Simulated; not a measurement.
# 3-layer 2H-WSTe (2H stacking) in a perpendicular field

Wanted: the out-of-plane response of the 3-layer 2H-WSTe (2H stacking). A positive field points along +c.

Calculated with an electronic-structure code; plane-wave DFT, PBE-D3(BJ), built-in PAW (set soft_1); PAW set soft_1.

### Step 1. The starting structure

The cell holds 9 atoms: 3 Te, 3 W and 3 S. Its edges and angles: a = 3.365 Å, b = 3.365 Å, c = 65.841 Å, α = 90.0°, β = 90.0°, γ = 120.0°. Regions: layer 1: 2H-WSTe, 3 atoms (1 Te, 1 W and 1 S); layer 2: 2H-WSTe, 3 atoms (1 Te, 1 W and 1 S); layer 3: 2H-WSTe, 3 atoms (1 Te, 1 W and 1 S). Vacuum lies along c.

Structure file:

```cif
data_structure
_symmetry_space_group_name_H-M 'P 1'
_symmetry_Int_Tables_number 1
_cell_length_a 3.3650
_cell_length_b 3.3650
_cell_length_c 65.8410
_cell_angle_alpha 90.000
_cell_angle_beta 90.000
_cell_angle_gamma 120.000
_cell_volume 645.65
loop_
_atom_site_label
_atom_site_type_symbol
_atom_site_fract_x
_atom_site_fract_y
_atom_site_fract_z
_atom_site_occupancy
Te1 Te 0.33333 0.66667 0.36755 1
W2 W 0.00000 0.00000 0.39939 1
S3 S 0.33333 0.66667 0.42396 1
Te4 Te 0.00000 0.00000 0.47180 1
W5 W 0.33333 0.66667 0.50363 1
S6 S 0.00000 0.00000 0.52820 1
Te7 Te 0.33333 0.66667 0.57604 1
W8 W 0.00000 0.00000 0.60788 1
S9 S 0.33333 0.66667 0.63245 1
```

### Step 2. Relaxing the slab

The starting cell is a guess, so the in-plane lattice and the atoms are relaxed first, with the slab cut off from its images along the normal.

input.yaml reads:

```yaml
crystal:
  lattice:
    - [3.365, 0.0, 0.0]
    - [-1.6825, 2.9141754837, 0.0]
    - [0.0, 0.0, 65.8409505745]
  atoms:
    - { symbol: Te, position: [0.3333333333, 0.6666666667, 0.3675524091] }
    - { symbol: W, position: [0.0, 0.0, 0.3993886556] }
    - { symbol: S, position: [0.3333333333, 0.6666666667, 0.4239557593] }
    - { symbol: Te, position: [0.0, 0.0, 0.4717983249] }
    - { symbol: W, position: [0.3333333333, 0.6666666667, 0.5036345714] }
    - { symbol: S, position: [0.0, 0.0, 0.5282016751] }
    - { symbol: Te, position: [0.3333333333, 0.6666666667, 0.5760442407] }
    - { symbol: W, position: [0.0, 0.0, 0.6078804873] }
    - { symbol: S, position: [0.3333333333, 0.6666666667, 0.6324475909] }
  periodic: [true, true, false]
kpoints:
  mp_grid: { grid: [12, 12, 1] }
hamiltonian:
  xc: pbe
  dispersion: d3bj
  pseudopotentials: { kind: paw, paw: { folder: soft_1 } }
scf:
  occupations: { method: fermi_dirac, width: 0.05 }
  convergence: { dr2_threshold: 1.0e-09 }
relax:
  f_tol: 0.004
  max_steps: 90
  cell: {}
output:
  write_potential: true
  write_density: true
  volumetric_format: npy
```

Run with:

```console
dft run input.yaml --threads 4 --pin off --max-ram 8192MiB --backend cpu --events-out ev --progress --plain --runs-dir out
```

Planned after this: single point, field 0; atoms held, field 0.1 V/Å; atoms held, field -0.1 V/Å; atoms held, field 0.2 V/Å; single point, field 0.3 V/Å; response, atoms held. Settings of the main run: cutoff 420 eV, 18×18×1 k-mesh, smearing width 0.02585 eV, 3 layers, stack 3-layer 2H-WSTe (2H stacking), PAW set soft 1.

What does the calculation give for the step between the vacuum levels?

The induced dipole equals that of a perfect conductor 18.79 Å thick, while the outer atoms lie 16.33 Å apart. The two faces differ: the vacuum level above lies 2.60 eV higher than the one below. There is no gap over 0.03 eV, with or without the field.

```
gap without field                          : none
work function, upper face                  : 5.67 eV
step between the vacuum levels             : 2.60 eV
equivalent conductor thickness, atoms held : 18.8 Å
```

The main runs have no spin polarisation; a magnetic state could lie lower and would change these results. Spin-orbit coupling is left out, which matters for the bands of elements this heavy.

Wall times in the study that this comes from, which may hold more runs than are used here (PBE-D3(BJ), TeWS, 9 atoms, cutoff 420 eV), all on 4 threads of Arm Neoverse V2, shared host:

| run | k-mesh | runs | wall time |
| --- | --- | --- | --- |
| cell relaxation | 12×12×1 | 1 | 3.4 min |
| SCF, bands and DOS | 18×18×1 | 1 | 43 s |
| SCF and bands | 18×18×1 | 4 | 43 to 44 s each |

[Logs are printed without paths, hosts, clocks, repeated set-up lines and the standing remarks that a program may print on its own settings, such as how far it seeks lower states.]

[Hosts, paths, dates, database ids (printed as entryN), source tags and the programs' standing remarks are cut or masked in the printed files.]

[Maps of the electrostatic potential energy from the program leave out the sawtooth potential of an applied field or a dipole correction, so their vacuum need not be flat; planar profiles and work functions include it.]
